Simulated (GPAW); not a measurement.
Computed results, one entry a study.

## VSi2As4 monolayer: simulated STM images

The cell holds 7 atoms: 4 As, 2 Si and 1 V. Cell: a = 3.642 Å, b = 3.642 Å, c = 27.870 Å, α = 90.0°, β = 90.0°, γ = 120.0°. Vacuum lies along c.

| Item | Value |
| --- | --- |
| method | GPAW, PAW setups; slab in vacuum (and 1 further level or step) |
| program | GPAW 26.7.0 |
| settings of one run | mode pw, cutoff 400 eV, PBE, k mesh (9, 9), fermi-dirac smearing, smearing width 0.05 eV, nbands 200, dipole on, probe 6.8 Å, height 3 Å, vac 9 Å, STM (-0.5, 0.5) V, collinear spin, starting moments 0 0 0 1 0 0 0 μB |
| cost | 2 runs, 67 min in all on 1 thread of Arm Neoverse V2, shared host (the runs of this entry) |
| notes | One magnetic start was tried; another order may lie lower. The layer’s cell and atoms come from the relaxation; spin-orbit coupling and temperature are left out. |
| work function, upper and lower face | 4.960 and 4.968 eV |
| dipole along the normal | 3.8e-4 e Å, near the numerical noise |
| corrugation at -0.5 V | 0.317 Å |
| corrugation at 0.5 V | 0.307 Å |

The tip height varies by 0.31 to 0.32 Å over the cell, much the same at every bias tried. Negative sample bias images filled states, positive bias empty ones. The images are of Tersoff-Hamann type: an s-wave tip, no tip-sample forces, heights closer than in a microscope.

[Hosts, paths, dates, database ids (printed as entryN), source tags and the programs' standing remarks are cut or masked in the printed files.]
